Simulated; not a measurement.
# linear Tc chain: one bond drawn out, part 2 of 4

How fast does the current decay across a gap in a linear Tc chain?

DFT PBE, plane waves, PAW; relaxation of a chain's period (the session's first sound run).

So far. Step 2 (Relaxation of atoms and period): The cell's length comes to 2.169 Å with no moment. That is -21 % against the start, more than a small adjustment.

### Step 3. The perfect wire

This step: DFT PBE, plane waves, PAW; channels and complex bands of a perfect chain.

At the relaxed period the Bloch states of the perfect chain are found at each energy: those that move forward count the open channels, and those that decay describe how a disturbance dies away inside the wire itself. An energy step of 0.035 eV is under the 0.039 eV that the program asks for its thermal average at 300 K.

input.yaml

```yaml
crystal:
  lattice:
    - [7.5, 0.0, 0.0]
    - [0.0, 7.5, 0.0]
    - [0.0, 0.0, 2.168579643]
  atoms:
    - { symbol: Tc, position: [0.5, 0.5, 0.0] }
kpoints:
  mp_grid: { grid: [1, 1, 37] }
scf:
  occupations: { method: fermi_dirac, width: 0.05 }
hamiltonian:
  xc: pbe
output:
  transmission:
    e_range: [-2, 2]
    de: 0.035
    kmesh: [1, 1]
    reduced_basis: true
    leads: [[0, 0]]
```

On the command line:

```sh
$ dft run input.yaml --threads 4 --pin off --max-ram 8192MiB --backend cpu --events-out ev --progress --plain --runs-dir out
```

Numbers of over 12 decimals in the logs are rounded to 6 here.

Output:

```text
[...]
Crystal: 1 atoms, lattice volume = 121.983 Å³
Basis set: ecut = 500 eV, 3055 PW (Γ)
Bands: 12, of which v1, the nominal top of the filled ones, is band 8 counted from 1 (7 counted from 0)
Symmetry: 16 space group operations
[...]
k-points: 19 of 37
[...]
SCF iter   1: F=—  HF=-5394.716616 eV  |F-HF|=—  |Δ(HF+E_count)|=         —  Δρ=3.47e-2  dr2=3.22e0  ethr=3.10e-3  ⟨swp⟩=6.4  Hψ=1413  notcnv=0
[...]
SCF iter   7: F=-5393.765598 eV  HF=-5393.765598 eV  |F-HF|=2.54e-8  |Δ(HF+E_count)|=   1.71e-8  Δρ=5.17e-6  dr2=1.44e-8  ethr=6.67e-10  ⟨swp⟩=5.0  Hψ=974  notcnv=0
SCF 1 converged in 7 iterations: F = -5393.765598 eV  dr2 = 1.44e-8
[...]
transmission: 3 of 18 steps passed
transmission: 6 of 18 steps passed
[...]
transmission: 18 of 18 steps passed
SCF converged after 7 iterations
Free energy (F): -5393.765598 eV
[...]
Internal energy: -5393.753084 eV  (E = F + TS)
E sigma→0 (E₀):  -5393.759341 eV
Entropy (-TS):   -0.012514 eV (-12.514 meV/atom)
Fermi energy:    -1.571271 eV
[...]
--- Band table (eV; the first three rows and the last of 19) ---
  k-point 0: bands = [... 4 lower, -6.9420, -3.0420, -2.9385, -2.9257, 0.9439, 0.9439, 2.4224, 2.4224]
  k-point 1: bands = [... 4 lower, -6.8671, -3.0196, -2.9257, -2.9130, 0.8763, 0.8763, 2.4248, 2.4248]
  k-point 2: bands = [... 4 lower, -6.6445, -2.9522, -2.8875, -2.8750, 0.6716, 0.6716, 2.4460, 2.4460]
  k-point 18: bands = [... 4 lower, -5.7364, -5.7364, -0.7759, -0.7749, 1.2025, 5.0674, 8.9094, 8.9094]
--- Transmission ---
  basis      : 593 plane waves across, 3 finite elements along
  points     : 1, standing for a mesh of 1 x 1
  filling    : by the input's occupations and mesh, since the crystals that have channels conduct as metals do. If one of these is a semiconductor, that mesh has misplaced its level
  energies   : 115 from -2.000000 to 1.990000 eV about the Fermi level, 0.035000 eV apart; the leads are filled to 0.000000 eV, and channels, transmission and decay are at -0.005000 eV
  crystal 0  : Tc1, at the sites [0, 0], period 2.1686 Å: whole cells are its period
    offset         : up to 0.0000 Å between an atom of the period and one for which it stands
    filled         : 21.0 meV under the level at which it is neutral
    channels       : 6.000000e0 a spin
    conductance    : 8.2646e14 S/m² at 300 K; may be off by some 0.0 % by where its bands' edges are placed, 0.0 % from the distance to neutral
```

The job ended after 5.4 s (4 threads of Intel Xeon Platinum 8559C (Emerald Rapids), shared host; peak memory 0.68 GiB; 18 s of CPU time).

Numbers from this step:

```yaml
energy_at_zero_smearing: -5393.7593 eV
channels_at_the_energy_nearest_the_fermi_level_one_spin: 6
conductance_of_the_lead_as_this_run_defines_it: 6.000 G₀
band_gap: 0 eV
```

Open channels of the lead, one spin against energy, zero at the Fermi level:

```csv
energy (eV),"open channels of the lead, one spin"
-2.00,3
-1.90,3
-1.79,3
-1.69,3
-1.58,3
-1.48,3
-1.37,4
-1.23,6
-1.12,6
-1.02,6
-0.92,6
-0.81,6
-0.70,6
-0.60,6
-0.49,6
-0.39,6
-0.28,6
-0.18,6
-0.07,6
-0.01,6
0.07,6
0.17,6
0.28,6
0.38,6
0.48,6
0.59,6
0.69,6
0.80,6
0.91,4
1.01,4
1.11,4
1.22,4
1.36,4
1.47,4
1.57,4
1.68,4
1.78,4
1.89,4
1.99,4
```

The slowest values at each energy, most degenerate partners merged, listed up to 1.5 1/Å. The Im kz of the slowest decaying states by energy, zero at the Fermi level:

```csv
energy (eV),decay 1 (Å⁻¹),decay 2 (Å⁻¹),decay 3 (Å⁻¹),decay 4 (Å⁻¹)
-2.000,0.384,0.536,0.542,1.24
-1.790,0.297,0.441,0.449,1.21
-1.615,0.199,0.340,0.350,1.20
-1.405,0.134,0.156,1.17,1.26
-1.195,1.15,1.24,1.37,-
-0.985,1.12,1.21,1.35,-
-0.810,1.10,1.19,1.33,1.50
-0.600,1.08,1.17,1.31,1.48
-0.390,1.05,1.15,1.29,1.46
-0.215,1.03,1.13,1.27,1.45
-0.005,0.999,1.10,1.25,1.43
0.205,0.971,1.07,1.22,1.41
0.415,0.941,1.05,1.20,1.39
0.590,0.916,1.03,1.18,1.37
0.800,0.884,0.998,1.16,1.35
1.010,0.250,0.250,0.852,0.969
1.185,0.333,0.333,0.823,0.945
1.395,0.405,0.405,0.788,0.915
1.605,0.461,0.462,0.751,0.884
1.815,0.508,0.508,0.712,0.851
```

By hand: the program gives 8.2646 × 10^14 S/m² over the cell's cross-section of 56.25 Å² = 5.625 × 10^-19 m², so one cell conducts 4.649 × 10^-4 S. Divided by G0 = 2e²/h = 7.748 × 10^-5 S this is 6.00 G0, a resistance of 2.15 kΩ.

At the computed energy nearest the Fermi level there are 6 channels a spin, and the thermal average gives 6.00 G₀.

### Step 4. Transmission between the leads, stretch of the bond -0.2 Å, k-mesh 1×1×5

This step: DFT PBE, plane waves, PAW; transmission of a junction in a chain.

System of this step: linear Tc chain. The cell holds 12 atoms: 12 Tc. Its edges and angles: a = 7.500 Å, b = 7.500 Å, c = 25.823 Å, α = 90.0°, β = 90.0°, γ = 90.0°. Vacuum lies along a and b. The structure's axis is c.

The cell is now read as a scatterer between two semi-infinite leads, named by two sites one period apart. The scattering states in its self-consistent potential are matched to the leads' states at each energy. One point across is taken, as for a wire in vacuum.

input.yaml

```yaml
crystal:
  lattice:
    - [7.5, 0.0, 0.0]
    - [0.0, 7.5, 0.0]
    - [0.0, 0.0, 25.8229557163]
  atoms:
    - { symbol: Tc, position: [0.5, 0.5, 0.0] }
    - { symbol: Tc, position: [0.5, 0.5, 0.083978754] }
    - { symbol: Tc, position: [0.5, 0.5, 0.167957508] }
    - { symbol: Tc, position: [0.5, 0.5, 0.251936262] }
    - { symbol: Tc, position: [0.5, 0.5, 0.335915016] }
    - { symbol: Tc, position: [0.5, 0.5, 0.419893769] }
    - { symbol: Tc, position: [0.5, 0.5, 0.496127477] }
    - { symbol: Tc, position: [0.5, 0.5, 0.580106231] }
    - { symbol: Tc, position: [0.5, 0.5, 0.664084984] }
    - { symbol: Tc, position: [0.5, 0.5, 0.748063738] }
    - { symbol: Tc, position: [0.5, 0.5, 0.832042492] }
    - { symbol: Tc, position: [0.5, 0.5, 0.916021246] }
kpoints:
  mp_grid: { grid: [1, 1, 5] }
scf:
  occupations: { method: fermi_dirac, width: 0.05 }
hamiltonian:
  xc: pbe
output:
  transmission:
    e_range: [-2, 2]
    de: 0.035
    kmesh: [1, 1]
    reduced_basis: true
    leads: [[11, 0]]
  dos: { projected: true, e_range: [-4, 3] }
  write_potential: true
  write_density: true
  volumetric_format: npy
```

Output:

```text
[...]
Crystal: 12 atoms, lattice volume = 1452.541 Å³
Basis set: ecut = 500 eV, 36959 PW (Γ)
Bands: 108, of which v1, the nominal top of the filled ones, is band 90 counted from 1 (89 counted from 0)
Symmetry: 16 space group operations
[...]
k-points: 3 of 5
[...]
SCF iter   1: F=—  HF=-64736.921609 eV  |F-HF|=—  |Δ(HF+E_count)|=         —  Δρ=3.57e-2  dr2=4.27e1  ethr=3.10e-3  ⟨swp⟩=5.3  Hψ=1221  notcnv=0
[...]
SCF iter  10: F=-64724.797178 eV  HF=-64724.797178 eV  |F-HF|=1.48e-8  |Δ(HF+E_count)|=   2.07e-7  Δρ=1.23e-6  dr2=2.53e-8  ethr=5.56e-11  ⟨swp⟩=4.7  Hψ=1074  notcnv=0
SCF 1 converged in 10 iterations: F = -64724.797178 eV  dr2 = 2.53e-8
[...]
transmission: 35 of 210 steps passed
transmission: 70 of 210 steps passed
[...]
transmission: 210 of 210 steps passed
WARN: The output density's exchange-correlation potential varies sharply where the density is thin. Do not read a vacuum level from v_tot or v_xc, or from such a field of the output density. On a cell that repeats whose density bears no net charge and no dipole along the vacuum's axis use v_es (v_loc + v_h of the components); under efield.dipole_correction with no amplitude use v_es + v_field, which holds any externa [...]
SCF converged after 10 iterations
Free energy (F): -64724.797178 eV
[...]
Internal energy: -64724.601127 eV  (E = F + TS)
E sigma→0 (E₀):  -64724.699152 eV
Entropy (-TS):   -0.196051 eV (-16.338 meV/atom)
Fermi energy:    -1.531282 eV
[...]
--- Band table (eV) ---
  k-point 0: bands = [... 86 lower, -1.9202, -1.9134, -1.3911, -1.3872, -1.3613, -1.3576, -1.3100, -1.3100, ... 14 higher]
  k-point 1: bands = [... 86 lower, -1.8282, -1.7625, -1.6121, -1.6121, -1.4893, -1.4849, -1.2674, -1.2641, ... 14 higher]
  k-point 2: bands = [... 86 lower, -1.7224, -1.7168, -1.6282, -1.6021, -1.5972, -1.4677, -1.3027, -1.1681, ... 14 higher]
--- Transmission ---
  basis      : 593 plane waves across, 35 finite elements along
  points     : 1, standing for a mesh of 1 x 1
[...]
crystal 0  : Tc1, at the sites [11, 0], period 2.1686 Å, over 26.02 Å; its Hamiltonian steps by up to 3.4 meV
[...]
filled         : 10.8 meV under the level at which it is neutral
    channels       : 6.000000e0 a spin
[...]
junction   : crystal 0 to crystal 0, -0.54 to 23.11 Å
    transmission   : 5.747135e0 a spin
    error estimate : 1.596332e-3 a spin from the reduction of the transverse basis, at the most 6.524506e-3 at 0.695000 eV
    conductance    : 7.9149e14 S/m² at 300 K (7.9149e14 on every other energy)
    error estimate : 0.0 % from the energy spacing and 0.0 % from band edges of the leads and from resonances (wavevectors taken as independent; lower de), 0.0 % from the reduction of the transverse basis, 0.0 % from the steps of its leads' Hamiltonians or their offsets (lay more layers), 0.0 % from the distance to neutral
    resistance     : 5.3486e-5 Ω µm² beyond half of each lead's own
```

Elapsed: 37 s, on 4 threads; peak memory 3.5 GiB.

This step gave:

```yaml
energy_at_zero_smearing: -64724.6992 eV
transmission_at_the_energy_nearest_the_fermi_level_one_spin: 5.747
step_of_the_lead_s_hamiltonian: 3.4 meV
conductance_of_the_junction: 5.746 G₀
```

Transmission, one spin against energy, zero at the Fermi level:

```csv
energy (eV),"transmission, one spin"
-2.000,2.57
-1.895,2.57
-1.790,2.57
-1.685,2.52
-1.615,2.43
-1.510,2.29
-1.405,3.30
-1.300,3.92
-1.195,4.37
-1.090,4.63
-0.985,4.78
-0.915,4.86
-0.810,4.98
-0.705,5.11
-0.600,5.26
-0.495,5.41
-0.390,5.54
-0.285,5.64
-0.215,5.68
-0.110,5.73
-0.005,5.75
0.065,5.75
0.100,5.75
0.205,5.74
0.310,5.71
0.415,5.66
0.485,5.63
0.590,5.55
0.695,5.35
0.800,3.79
0.905,3.78
1.010,3.77
1.115,3.77
1.185,3.76
1.290,3.75
1.395,3.74
1.500,3.73
1.605,3.72
1.710,3.71
1.815,3.69
1.885,3.68
```

Open channels of the lead, one spin against energy, zero at the Fermi level:

energy (eV), open channels of the lead, one spin and a bar from the least value:
```
    -2.00       3.00 
    -1.90       3.00 
    -1.79       3.00 
    -1.69       3.00 
    -1.58       3.00 
    -1.48       3.00 
    -1.37       5.00 ####################
    -1.23       6.00 ##############################
    -1.12       6.00 ##############################
    -1.02       6.00 ##############################
    -0.92       6.00 ##############################
    -0.81       6.00 ##############################
    -0.70       6.00 ##############################
    -0.60       6.00 ##############################
    -0.49       6.00 ##############################
    -0.39       6.00 ##############################
    -0.28       6.00 ##############################
    -0.18       6.00 ##############################
    -0.07       6.00 ##############################
    -0.01       6.00 ##############################
     0.07       6.00 ##############################
     0.17       6.00 ##############################
     0.28       6.00 ##############################
     0.38       6.00 ##############################
     0.48       6.00 ##############################
     0.59       6.00 ##############################
     0.69       6.00 ##############################
     0.80       4.00 ##########
     0.91       4.00 ##########
     1.01       4.00 ##########
     1.11       4.00 ##########
     1.22       4.00 ##########
     1.36       4.00 ##########
     1.47       4.00 ##########
     1.57       4.00 ##########
     1.68       4.00 ##########
     1.78       4.00 ##########
     1.89       4.00 ##########
     1.99       4.00 ##########
```

Projected DOS an atom over height of the atomic layer and energy from the Fermi level. Layers: Tc Tc Tc Tc Tc Tc Tc Tc Tc Tc Tc Tc (hydrogen named only where alone); broadened by a Gaussian of 0.15 eV, since few k-points sample the long cell.

Ten even steps from '_' (0.30 states/eV) to '@' (4.55 states/eV), each cell a mean:
```
..__....________....__..
..__................__..
--------========--------
++++++++++++++++++++++++
======++==----==++======
--==--====::::====--==--
--====--==::::==--====--
==--==--++::::++--==--==
======--++::::++--======
++++==****::::****==++++
####%%%%++::::++%%%%####
######++==****==++######
::..::..==@@@@==..::..::
________..::::..________
________..____..________
__..________________..__
__::__....____....__::__
__..____..____..____..__
..____::________::____..
::__..::..____..::..__::
__..::::________::::..__
__..::::________::::..__
```
Columns: height of the atomic layer (Å) from 2.2e-9 to 23.7; rows upwards: energy from the Fermi level (eV) from -3.98 to 1.47.

By hand: the program gives 7.9149 × 10^14 S/m² over the cell's cross-section of 56.25 Å² = 5.625 × 10^-19 m², so one cell conducts 4.452 × 10^-4 S. Divided by G0 = 2e²/h = 7.748 × 10^-5 S this is 5.75 G0, a resistance of 2.25 kΩ.

The conductance is 5.75 G₀, with 6 channels a spin open in the lead. The lead's Hamiltonian steps by 3.4 meV, which the program lets pass, though it counts in the error estimate.

### Step 5. The open system, stretch of the bond 0.3 Å, k-mesh 1×1×5

The bond is now opened by 0.3 Å, the other bonds kept.

The cell differs from the one that the last finished run ended in (c 25.823 → 26.323 Å).

input.yaml, the sections that differ from step 4:

```yaml
crystal:
  lattice:
    - [7.5, 0.0, 0.0]
    - [0.0, 7.5, 0.0]
    - [0.0, 0.0, 26.3229557163]
  atoms:
    - { symbol: Tc, position: [0.5, 0.5, 0.0] }
    - { symbol: Tc, position: [0.5, 0.5, 0.082383592] }
    - { symbol: Tc, position: [0.5, 0.5, 0.164767184] }
    - { symbol: Tc, position: [0.5, 0.5, 0.247150776] }
    - { symbol: Tc, position: [0.5, 0.5, 0.329534368] }
    - { symbol: Tc, position: [0.5, 0.5, 0.41191796] }
    - { symbol: Tc, position: [0.5, 0.5, 0.505698448] }
    - { symbol: Tc, position: [0.5, 0.5, 0.58808204] }
    - { symbol: Tc, position: [0.5, 0.5, 0.670465632] }
    - { symbol: Tc, position: [0.5, 0.5, 0.752849224] }
    - { symbol: Tc, position: [0.5, 0.5, 0.835232816] }
    - { symbol: Tc, position: [0.5, 0.5, 0.917616408] }
# kpoints, scf, hamiltonian, output: as in step 4
```

Output:

```text
[...]
Crystal: 12 atoms, lattice volume = 1480.666 Å³
Basis set: ecut = 500 eV, 37607 PW (Γ)
Bands: 108, of which v1, the nominal top of the filled ones, is band 90 counted from 1 (89 counted from 0)
Symmetry: 16 space group operations
[...]
k-points: 3 of 5
[...]
SCF iter   1: F=—  HF=-64736.454395 eV  |F-HF|=—  |Δ(HF+E_count)|=         —  Δρ=3.58e-2  dr2=5.31e1  ethr=3.10e-3  ⟨swp⟩=5.3  Hψ=1177  notcnv=0
[...]
SCF iter  10: F=-64724.851797 eV  HF=-64724.851797 eV  |F-HF|=1.57e-9  |Δ(HF+E_count)|=   1.36e-7  Δρ=1.70e-6  dr2=5.24e-8  ethr=5.56e-11  ⟨swp⟩=6.0  Hψ=948  notcnv=0
SCF 1 converged in 10 iterations: F = -64724.851797 eV  dr2 = 5.24e-8
[...]
transmission: 36 of 216 steps passed
transmission: 72 of 216 steps passed
[...]
transmission: 216 of 216 steps passed
[...]
SCF converged after 10 iterations
Free energy (F): -64724.851797 eV
[...]
Internal energy: -64724.631782 eV  (E = F + TS)
E sigma→0 (E₀):  -64724.741790 eV
Entropy (-TS):   -0.220015 eV (-18.335 meV/atom)
Fermi energy:    -1.599774 eV
[...]
--- Band table (eV) ---
  k-point 0: bands = [... 86 lower, -1.9288, -1.9214, -1.4839, -1.4799, -1.4244, -1.4204, -1.4169, -1.4169, ... 14 higher]
  k-point 1: bands = [... 86 lower, -1.8609, -1.8056, -1.6667, -1.6667, -1.5582, -1.5537, -1.3544, -1.3510, ... 14 higher]
  k-point 2: bands = [... 86 lower, -1.7747, -1.7690, -1.7584, -1.6537, -1.6484, -1.5458, -1.4750, -1.2737, ... 14 higher]
--- Transmission ---
  basis      : 593 plane waves across, 36 finite elements along
  points     : 1, standing for a mesh of 1 x 1
[...]
filled         : 5.4 meV under the level at which it is neutral
    channels       : 6.000000e0 a spin
[...]
junction   : crystal 0 to crystal 0, -0.54 to 23.61 Å
    transmission   : 5.286928e0 a spin
[...]
conductance    : 7.2754e14 S/m² at 300 K (7.2751e14 on every other energy)
[...]
resistance     : 1.6454e-4 Ω µm² beyond half of each lead's own
```

It took 38 s on 4 threads; peak memory 3.5 GiB; 2.3 min of CPU time.

Numbers from this step:

```yaml
energy_at_zero_smearing: -64724.7418 eV
transmission_at_the_energy_nearest_the_fermi_level_one_spin: 5.287
step_of_the_lead_s_hamiltonian: 6 meV
conductance_of_the_junction: 5.282 G₀
```

Transmission, one spin against energy, zero at the Fermi level:

energy (eV), transmission, one spin and a bar from the least value:
```
   -2.000       2.14 
   -1.895       2.19 
   -1.790       2.23 #
   -1.685       2.28 #
   -1.615       2.32 ##
   -1.510       2.40 ##
   -1.405       2.79 ######
   -1.300       3.33 ###########
   -1.195       3.68 ###############
   -1.090       3.88 #################
   -0.985       3.98 #################
   -0.915       4.02 ##################
   -0.810       4.06 ##################
   -0.705       4.14 ###################
   -0.600       4.27 ####################
   -0.495       4.46 ######################
   -0.390       4.69 ########################
   -0.285       4.93 ###########################
   -0.215       5.06 ############################
   -0.110       5.21 #############################
   -0.005       5.29 ##############################
    0.065       5.30 ##############################
    0.100       5.29 ##############################
    0.205       5.23 #############################
    0.310       5.11 ############################
    0.415       4.96 ###########################
    0.485       4.86 ##########################
    0.590       4.67 ########################
    0.695       4.31 #####################
    0.800       3.54 #############
    0.905       3.53 #############
    1.010       3.52 #############
    1.115       3.51 #############
    1.185       3.50 #############
    1.290       3.49 #############
    1.395       3.48 #############
    1.500       3.47 #############
    1.605       3.47 #############
    1.710       3.46 #############
    1.815       3.46 ############
    1.885       3.45 ############
```

Projected DOS an atom over height of the atomic layer and energy from the Fermi level. Layers: Tc Tc Tc Tc Tc Tc Tc Tc Tc Tc Tc Tc (hydrogen named only where alone); broadened by a Gaussian of 0.15 eV, since few k-points sample the long cell.

Ten even steps from '_' (0.24 states/eV) to '@' (4.40 states/eV), each cell a mean:
```
....____........____....
........................
--====------------====--
++++******++++******++++
========++****++========
======----****----======
======++::####::++======
====--++::****::++--====
========--****--========
++++**==**####**==**++++
##%%**%%@@####@@%%**%%##
########**====**########
::::::::..::::..::::::::
....__..__....__..__....
__________....__________
..__::__........__::__..
..__..____....____..__..
__..____..____..____..__
__--..__::....::__..--__
....__..::....::..__....
::..__::--....--::__..::
__..--==--....--==--..__
```
Columns: height of the atomic layer (Å) from 0 to 24.2 (not evenly spaced); rows upwards: energy from the Fermi level (eV) from -3.98 to 1.47.

The conductance is 5.28 G₀, with 6 channels a spin open in the lead. The conductance is 0.92 times that of the last run that gave one. The lead's Hamiltonian steps by 6.0 meV, which the program lets pass, though it counts in the error estimate.

(Part 2 of 4 ends here.)

[Logs are printed without paths, hosts, clocks, repeated set-up lines and the standing remarks that a program may print on its own settings, such as how far it seeks lower states.]

[Hosts, paths, dates, database ids (printed as entryN), source tags and the programs' standing remarks are cut or masked in the printed files.]
